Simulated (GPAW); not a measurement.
# Li K ELNES/XANES of Li3Pb (I4/mmm) from DFT, part 2 of 3

How do site, polarisation and core hole shape the Li K edge of Li3Pb (I4/mmm)?

GPAW 26.7.0; X-ray absorption from dipole matrix elements to empty bands, plane-wave PAW LDA.

So far. Step 4 (Spectrum without a core hole, Li atom 3): Main maxima below 24 eV (height): 0.3 eV (0.21), 4.1 eV (1.17), 6.1 eV (1.24), 11.6 eV (2.16) and 23.6 eV (0.99). 

### 5. Supercell without a hole, the energy reference

Level of this step: plane-wave PAW DFT, LDA, self-consistent field (GPAW).

The photon energy needs a difference of total energies, so the cell and mesh of the coming hole run are first run without a hole.

Input file scf.py:

```python
import numpy as np
from ase import Atoms
from ase.parallel import parprint, paropen
from gpaw import GPAW, PW, FermiDirac, Mixer, MixerDif, setup_paths
from gpaw.test import gen
setup_paths.insert(0, '.')
gen('Li', name='nch1s', xcname='LDA', corehole=(1, 0, 0), write_xml=True)
from gpaw.mpi import world
world.barrier()

atoms = Atoms('Pb4Li12',
    cell=[[4.67148546, -4.67148546, 0],
     [-4.67148546, -4.67148546, 0],
     [0, 4.67148546, -6.68858438]],
    scaled_positions=[[0, 0, 0],
     [0.75, 0.25, 0.5],
     [0.5, 0.5, 0],
     [0.25, 0.75, 0.5],
     [0.75, 0.75, 0.5],
     [0.5, 0, 0],
     [0.25, 0.25, 0.5],
     [0, 0.5, 0],
     [0.125, 0.625, 0.75],
     [0.875, 0.875, 0.25],
     [0.625, 0.125, 0.75],
     [0.375, 0.375, 0.25],
     [0.625, 0.625, 0.75],
     [0.375, 0.875, 0.25],
     [0.125, 0.125, 0.75],
     [0.875, 0.375, 0.25]],
    pbc=True)
atoms.calc = calc = GPAW(legacy_gpaw=True, mode=PW(500, force_complex_dtype=True), xc='LDA', setups={4: 'nch1s'},
    kpts={'size': (3, 3, 3), 'gamma': True}, occupations=FermiDirac(0.1),
    charge=0, mixer=Mixer(0.1, 5, 50), maxiter=150,
    convergence={'density': 0.0001, 'eigenstates': 1e-6}, txt='scf.txt')
energy = atoms.get_potential_energy() + calc.get_reference_energy()
ef = calc.get_fermi_level()
out = dict(energy=energy, fermi=ef, forces=atoms.get_forces().tolist())
parprint(f'all-electron energy {energy:.4f} eV, Fermi level {ef:.4f} eV')
ev = np.array([[calc.get_eigenvalues(k, s) for k in range(len(calc.get_ibz_k_points()))] for s in range(calc.get_number_of_spins())])
out['homo'], out['lumo'], out['counts'] = ev[ev < ef].max(), ev[ev > ef].min(), sorted(set((ev < ef).sum((0, 2)).tolist()))
out['filled'] = (ev[:, 0] < ef).sum(1).tolist()
import json
with paropen('out.json', 'w') as f:
    json.dump(out, f)
```

Run with:

```bash
> OMP_NUM_THREADS=1 mpirun -n 4 gpaw python scf.py
```

Numbers of over 12 decimals in the logs are rounded to 6 here.

The log of the run:

```text
Input parameters:
  convergence: {density: 0.0001,
                eigenstates: 1e-06}
  kpts: {gamma: True,
         size: (3, 3, 3)}
  maxiter: 150
  mixer: {backend: pulay,
          beta: 0.1,
          method: separate,
          nmaxold: 5,
          weight: 50}
  mode: {ecut: 500.0,
         force_complex_dtype: True,
         name: pw}
  occupations: {fixmagmom: False,
                name: fermi-dirac,
[...]
warnings.warn(
<dir> UserWarning: Using symmetrized grid: (45,45,45).

  warnings.warn('Using symmetrized grid: ({},{},{}).\n'.format(*N_c))
<dir> UserWarning: Using symmetrized grid: (45,45,45).

  warnings.warn('Using symmetrized grid: ({},{},{}).\n'.format(*N_c))
<dir> UserWarning: Using symmetrized grid: (45,45,45).

  warnings.warn('Using symmetrized grid: ({},{},{}).\n'.format(*N_c))
all-electron energy -2270327.8598 eV, Fermi level 3.3150 eV
[key lines of the parts left out:]
Converged after 17 iterations.
Dipole moment: (0.000000, 0.001770, 0.000000) |e|*Ang
Free energy:    -48.898144
Fermi level: 3.31501
```

It took 20 s on 4 MPI ranks of Intel Xeon Platinum 8488C (Sapphire Rapids), shared host; peak memory 0.3 GiB; 77 s of CPU time.

Reference energy: -2270327.860 eV with the cores included.

### 6. Spectrum with XCH, Li atom 2

The holes are 6.6 Å apart. In GPAW the data set carries the hole's charge, so charge=0 means a charged cell and charge=-1 a neutral one. The excited electron is kept in the cell, where it fills the lowest empty states and screens the hole. After the field has converged, empty bands are computed with the density fixed and the dipole matrix elements are summed.

Input file xas.py:

```python
import numpy as np
from ase import Atoms
from ase.parallel import parprint, paropen
from gpaw import GPAW, PW, FermiDirac, Mixer, MixerDif, setup_paths
from gpaw.test import gen
setup_paths.insert(0, '.')
gen('Li', name='fch1s', xcname='LDA', corehole=(1, 0, 1), write_xml=True)
from gpaw.mpi import world
world.barrier()

atoms = Atoms('Pb4Li12',
    cell=[[4.67148546, -4.67148546, 0],
     [-4.67148546, -4.67148546, 0],
     [0, 4.67148546, -6.68858438]],
    scaled_positions=[[0, 0, 0],
     [0.75, 0.25, 0.5],
     [0.5, 0.5, 0],
     [0.25, 0.75, 0.5],
     [0.75, 0.75, 0.5],
     [0.5, 0, 0],
     [0.25, 0.25, 0.5],
     [0, 0.5, 0],
     [0.125, 0.625, 0.75],
     [0.875, 0.875, 0.25],
     [0.625, 0.125, 0.75],
     [0.375, 0.375, 0.25],
     [0.625, 0.625, 0.75],
     [0.375, 0.875, 0.25],
     [0.125, 0.125, 0.75],
     [0.875, 0.375, 0.25]],
    pbc=True)
atoms.calc = calc = GPAW(legacy_gpaw=True, mode=PW(500, force_complex_dtype=True), xc='LDA', setups={4: 'fch1s'},
    kpts={'size': (3, 3, 3), 'gamma': True}, occupations=FermiDirac(0.1),
    charge=-1, mixer=Mixer(0.1, 5, 50), maxiter=150,
    convergence={'density': 0.0001, 'eigenstates': 1e-6}, txt='scf.txt')
energy = atoms.get_potential_energy() + calc.get_reference_energy()
ef = calc.get_fermi_level()
out = dict(energy=energy, fermi=ef, forces=atoms.get_forces().tolist())
parprint(f'all-electron energy {energy:.4f} eV, Fermi level {ef:.4f} eV')
ev = np.array([[calc.get_eigenvalues(k, s) for k in range(len(calc.get_ibz_k_points()))] for s in range(calc.get_number_of_spins())])
out['homo'], out['lumo'], out['counts'] = ev[ev < ef].max(), ev[ev > ef].min(), sorted(set((ev < ef).sum((0, 2)).tolist()))
out['filled'] = (ev[:, 0] < ef).sum(1).tolist()

from ase.units import Ha
from gpaw.xas import dipole_matrix_elements
nb = int(calc.get_number_of_electrons() / 2) + 176
top, nb = nb, nb + 8 + nb // 12
nscf = calc.fixed_density(kpts={'size': (4, 4, 4), 'gamma': True}, nbands=nb,
    convergence={'bands': top, 'eigenstates': 5e-3}, maxiter=60, txt='nscf.txt')
cell = atoms.cell.array
ops = [cell.T @ U.T @ np.linalg.inv(cell.T) for U in nscf.wfs.kd.symmetry.op_scc]
E = np.arange(-6, 34, 0.1)
fwhm = np.interp(E, [4, 25], [0.9, 3.5])
Y, X, zero, highest = 0, 0, 1e9, 1e9
for spin in range(nscf.get_number_of_spins()):
    wfs = nscf.wfs
    mine = wfs.bd.get_slice()  # this rank's bands
    A = dipole_matrix_elements(wfs.setups[4])
    eps = np.zeros((wfs.kd.nibzkpts, nb))
    d = np.zeros((3, A.shape[1], wfs.kd.nibzkpts, nb), complex)
    for kpt in wfs.kpt_u:
        if kpt.s == spin and 4 in kpt.P_ani:
            eps[kpt.k, mine] = kpt.eps_n * Ha
            d[:, :, kpt.k, mine] = (kpt.weight * wfs.nspins / 2) ** 0.5 * np.inner(A, kpt.P_ani[4])
    world.sum(eps)
    world.sum(d)
    T = np.einsum('amkn,bmkn->abkn', d, d.conj()).real
    T = sum(np.einsum('ai,ijkn,bj->abkn', R, T, R) for R in ops) / len(ops)
    empty = eps > ef
    zero, highest = min(zero, eps[empty].min()), min(highest, eps[:, top - 1].min())
    lines = [(eps, T, empty)] if spin == 0 else lines + [(eps, T, empty)]
for eps, T, empty in lines:
    f = np.einsum('aakn->akn', T).reshape(3, -1)
    x = eps.ravel() - zero
    w = np.interp(x, E, fwhm) / 2.35482
    g = np.exp(-0.5 * ((E[:, None] - x) / w) ** 2) / (w * (2 * np.pi) ** 0.5)
    Y = Y + (f * empty.ravel()) @ g.T
    X = X + (f * ~empty.ravel()) @ g.T
out.update(E=E.round(2).tolist(), xas=Y.tolist(), xes=X.tolist(), zero=zero, valid=highest - zero, nk=len(eps), nb=nb)
for i in range(0, len(E), 10):
    parprint(f'{E[i]:7.2f}', *(f'{v:10.3e}' for v in Y[:, i]))
import json
with paropen('out.json', 'w') as f:
    json.dump(out, f)
```

Run with:

```bash
> OMP_NUM_THREADS=1 mpirun -n 4 gpaw python xas.py
```

The log of the run:

```text
Input parameters:
  charge: -1
  convergence: {density: 0.0001,
                eigenstates: 1e-06}
  kpts: {gamma: True,
         size: (3, 3, 3)}
  maxiter: 150
  mixer: {backend: pulay,
          beta: 0.1,
          method: separate,
          nmaxold: 5,
          weight: 50}
  mode: {ecut: 500.0,
         force_complex_dtype: True,
         name: pw}
  occupations: {fixmagmom: False,
                name: fermi-dirac,
                width: 0.1}
  setups: {4: fch1s}

Initialize ...

[... PAW data sets ...]

Reference energy: -2270211.651475  # eV

Spin-paired calculation

[... convergence settings ...]
Symmetries present (total): 8
  [... symmetry matrices ...]

27 k-points: 3 x 3 x 3 Monkhorst-Pack grid
6 k-points in the irreducible part of the Brillouin zone
       k-points in crystal coordinates                weights
   0:     0.00000000    0.00000000    0.00000000          1/27
   1:     0.00000000    0.00000000    0.33333333          2/27
   2:     0.33333333    0.00000000    0.00000000          8/27
   3:     0.33333333    0.00000000    0.33333333          4/27
   4:     0.33333333    0.33333333   -0.33333333          4/27
   5:     0.33333333    0.33333333    0.33333333          8/27

Wave functions: Plane wave expansion
  Cutoff energy: 500.000 eV
  Number of coefficients (min, max): 7380, 7427
  Pulay-stress correction: 0.000000 eV/Ang^3 (de/decut=0.000000)
  Using FFTW library
  Wavefunction extrapolation:
    Improved wavefunction reuse through dual PAW basis

Occupation numbers: Fermi-Dirac:
  width: 0.1000  # eV

Eigensolver
   Davidson(niter=2)

Densities:
  Coarse grid: 45*45*45 grid
  Fine grid: 90*90*90 grid
  Total Charge: 0.000000

Density mixing:
  Method: separate
  Backend: pulay
  Linear mixing parameter: 0.1
  old densities: 5
  Width of damping distribution: 1.1
  Damping of long wavelength oscillations: 50

[... Hamiltonian set-up ...]
Number of atoms: 16
Number of atomic orbitals: 84
Number of bands in calculation: 46
Number of valence electrons: 69
Bands to converge: occupied

... initialized

Initializing position-dependent things.

Density initialized from atomic densities
Creating initial wave functions:
  46 bands from LCAO basis set

                 Pb
          Li         Li

              Pbi
                 Li
        Li        LiLi
          PbiLi      PbLi
              Li
               Li

Atomic positions and initial magnetic moments

Positions:
   0 Pb     0.000000    0.000000    0.000000    ( 0.0000,  0.0000,  0.0000)
   1 Pb     2.335743   -2.335743   -3.344292    ( 0.0000,  0.0000,  0.0000)
   2 Pb     0.000000   -4.671485    0.000000    ( 0.0000,  0.0000,  0.0000)
   3 Pb    -2.335743   -2.335743   -3.344292    ( 0.0000,  0.0000,  0.0000)
   4 Li     0.000000   -4.671485   -3.344292    ( 0.0000,  0.0000,  0.0000)
   5 Li     2.335743   -2.335743    0.000000    ( 0.0000,  0.0000,  0.0000)
   6 Li     0.000000    0.000000   -3.344292    ( 0.0000,  0.0000,  0.0000)
[...]
13 Li    -2.335743   -4.671485   -1.672146    ( 0.0000,  0.0000,  0.0000)
  14 Li     0.000000    2.335743   -5.016438    ( 0.0000,  0.0000,  0.0000)
  15 Li     2.335743   -4.671485   -1.672146    ( 0.0000,  0.0000,  0.0000)

Unit cell:
           periodic     x           y           z      points  spacing
  1. axis:    yes    4.671485   -4.671485    0.000000    45     0.1316
  2. axis:    yes   -4.671485   -4.671485    0.000000    45     0.1316
  3. axis:    yes    0.000000    4.671485   -6.688584    45     0.1486

  Lengths:   6.606478   6.606478   8.158427
  Angles:  113.884030 113.884030  90.000000

Effective grid spacing dv^(1/3) = 0.1474

iter:   1   -66.963863
iter:   2   -62.042262   -1.04  -0.99
iter:   3   -59.513820   -1.23  -1.16
iter:   4   -59.073214   -1.62  -1.39
iter:   5   -58.974380   -1.71  -1.55
iter:   6   -58.975822   -2.26  -1.82
iter:   7   -58.964687c  -3.60  -2.33
iter:   8   -58.967054c  -4.70  -2.36
iter:   9   -58.949346c  -2.96  -2.27
iter:  10   -58.950096c  -3.92  -2.82
iter:  11   -58.949713c  -4.59  -2.82
iter:  12   -58.949283c  -4.63  -2.75
iter:  13   -58.949368c  -5.21  -2.88
iter:  14   -58.949882c  -5.27  -2.94
iter:  15   -58.949489c  -4.27  -2.89
iter:  16   -58.949405c  -5.30  -3.03
iter:  17   -58.949217c  -4.86  -3.09
iter:  18   -58.949195c  -6.78c -3.63
iter:  19   -58.949190c  -6.32c -3.69
iter:  20   -58.949193c  -7.45c -4.34c

Converged after 20 iterations.

Dipole moment: (0.000000, 0.065272, -0.000000) |e|*Ang

Energy contributions relative to reference atoms: (reference = -2270211.651475)

Kinetic:        +44.849286
Potential:      -42.514281
External:        +0.000000
XC:             -61.384966
Entropy (-ST):   -0.102153
Local:           +0.151844
SIC:             +0.000000
--------------------------
Free energy:    -59.000270
Extrapolated:   -58.949193

Showing only first 2 kpts
 Kpt  Band  Eigenvalues  Occupancy
  0    32      2.06903    2.00000
  0    33      4.00390    0.02924
  0    34      4.56145    0.00011
  0    35      4.64342    0.00005

  1    32      2.45840    1.99997
  1    33      2.97483    1.99543
  1    34      3.57246    1.05189
[...]
Fermi level: 3.58285

No gap
No difference between direct/indirect transitions

Forces in eV/Ang:
  0 Pb   -0.00000    0.00000    0.30745
  1 Pb    0.00000    0.00000   -0.00000
  2 Pb    0.00000   -0.00000   -0.30745
  3 Pb    0.00000   -0.00000   -0.00000
  4 Li    0.00000    0.00000   -0.00000
  5 Li    0.00000    0.00000    0.00000
  6 Li    0.00000    0.00000    0.00000
[...]
13 Li    0.10232   -0.00000   -0.03920
 14 Li    0.00000    0.10232    0.03920
 15 Li   -0.10232    0.00000   -0.03920
Scalar-relativistic atomic LDA calculation for Li (Lithium, Z=3)
Core hole in 1s state (1s occupation: 1.0)
300 radial gridpoints.
|------------------------------------------------|
|------------------------------------------------|
[... the atom generator's iteration count ...]

Energy contributions:
-------------------------
Kinetic:       +4.802428
XC:            -0.868730
Potential:     -8.792701
-------------------------
Total:         -4.859003

state      eigenvalue         ekin         rmax
-----------------------------------------------
1s^1.0 :    -3.111117     4.172383        0.342
2s^1.0 :    -0.451969     0.630045        2.146
2p^0.0 :    -0.373048     0.566752        1.896
-----------------------------------------------
(units: Bohr and Hartree)

Generating PAW setup
Kinetic energy of the core from tauc = 4.172937
Cutoffs:
rc(s)=2.000
rc(p)=2.000
rc(d)=2.000
rc(vbar)=1.800
rc(comp)=2.000
rc(nct)=2.000

Kinetic energy of the core states: 4.172383
Charge: 1.0
Core electrons: 1.0
Valence electrons: 1.0
Pseudo-core charge: 0.040575
Shape function alpha=2.500
Pseudo-electron charge 1.068451
state    eigenvalue         norm
--------------------------------
2s(1) :    -0.451969     1.027876
*s    :     0.548031
2p(0) :    -0.373048     0.945113
*p    :     0.626952
*d    :     0.000000
--------------------------------

Diagonalizing with gridspacing h=0.050

state   all-electron     PAW
-------------------------------
2s:      -0.451969    -0.451984
2p:      -0.373048    -0.373160
*d:                   -0.093511
*f:                   -0.020693
-------------------------------
<dir> UserWarning: Initial realspace grid (35,35,45) inconsistent with symmetries.
  warnings.warn(
<dir> UserWarning: Using symmetrized grid: (45,45,45).

  warnings.warn('Using symmetrized grid: ({},{},{}).\n'.format(*N_c))
<dir> UserWarning: Initial realspace grid (35,35,45) inconsistent with symmetries.
  warnings.warn(
<dir> UserWarning: Initial realspace grid (35,35,45) inconsistent with symmetries.
  warnings.warn(
<dir> UserWarning: Initial realspace grid (35,35,45) inconsistent with symmetries.
  warnings.warn(
<dir> UserWarning: Using symmetrized grid: (45,45,45).

  warnings.warn('Using symmetrized grid: ({},{},{}).\n'.format(*N_c))
<dir> UserWarning: Using symmetrized grid: (45,45,45).

  warnings.warn('Using symmetrized grid: ({},{},{}).\n'.format(*N_c))
<dir> UserWarning: Using symmetrized grid: (45,45,45).

  warnings.warn('Using symmetrized grid: ({},{},{}).\n'.format(*N_c))
all-electron energy -2270270.6007 eV, Fermi level 3.5828 eV
[...]
31.00  1.317e-03  1.317e-03  1.471e-03
  32.00  1.254e-03  1.254e-03  1.365e-03
  33.00  1.273e-03  1.273e-03  1.328e-03
```

Elapsed: 2 min, on 4 MPI ranks; peak memory 0.58 GiB.

The Li K spectrum, Li atom 2, excited-electron core hole (neutral cell) (energy from the lowest empty level; intensity scaled to a mean of 1 over the first 20 eV; polarised curves are means over the symmetry-equivalent atoms):

```
E (eV)  isotropic  ε ⊥ c  ε ∥ c
  -2.0       0.00   0.00   0.00
  -1.0       0.00   0.00   0.00
   0.0       0.24   0.32   0.10
   1.0       1.07   1.30   0.62
   2.0       1.69   1.12   2.84
   3.0       1.32   1.34   1.30
   4.0       1.36   1.55   0.97
   5.0       1.71   1.90   1.32
   6.0       0.88   0.80   1.05
   7.0       0.87   0.83   0.96
   8.0       0.78   0.73   0.87
   9.0       1.09   1.06   1.14
  10.0       1.63   1.64   1.60
  11.0       1.45   1.50   1.35
  12.0       0.88   0.88   0.88
  13.0       0.58   0.55   0.65
  14.0       0.54   0.53   0.55
  15.0       0.49   0.49   0.51
  16.0       0.59   0.56   0.64
  17.0       0.81   0.80   0.84
  18.0       0.89   0.91   0.86
  19.0       0.80   0.82   0.75
  20.0       0.69   0.70   0.66
  21.0       0.64   0.65   0.62
  22.0       0.58   0.58   0.57
  23.0       0.48   0.47   0.48
  24.0       0.38   0.38   0.39
  25.0       0.33   0.34   0.32
  26.0       0.34   0.35   0.31
  27.0       0.39   0.40   0.37
  28.0       0.45   0.46   0.45
  29.0       0.50   0.49   0.51
  30.0       0.50   0.48   0.53
  31.0       0.46   0.44   0.50
  32.0       0.44   0.42   0.46
```

Main maxima below 24 eV (height): 1.7 eV (1.93), 3.0 eV (1.32), 4.6 eV (1.96), 10.3 eV (1.66) and 17.9 eV (0.89). 

The total-energy difference is 57.26 eV. One term is added: -3.34 eV, since the hole is spin-paired here and a spin-polarised one costs that much less in the free atom (computed apart). The photon energy is then 53.92 eV. The tabulated edge of the element is 54.7 eV. The functional leaves an error in such absolute values: in the free atom LDA prices this hole 1.0 eV below PBE (computed apart), and PBE is itself good to a few eV.

(Continued in part 3 of 3.)

[Banner, clock and machine lines of the logs are left out without a mark of their own.]

[Logs are printed without paths, hosts, clocks, repeated set-up lines and the standing remarks that a program may print on its own settings, such as how far it seeks lower states.]

[Hosts, paths, dates, database ids (printed as entryN), source tags and the programs' standing remarks are cut or masked in the printed files.]

[Lists of maxima count a maximum above −3 eV only where it reaches 4 % of the highest in the window and stands out from its surroundings by 2 % of it (1.5 % where it reaches 55 %); shoulders and weaker maxima are passed over, and of the rest the first, up to two pre-edge ones and the few strongest are named.]
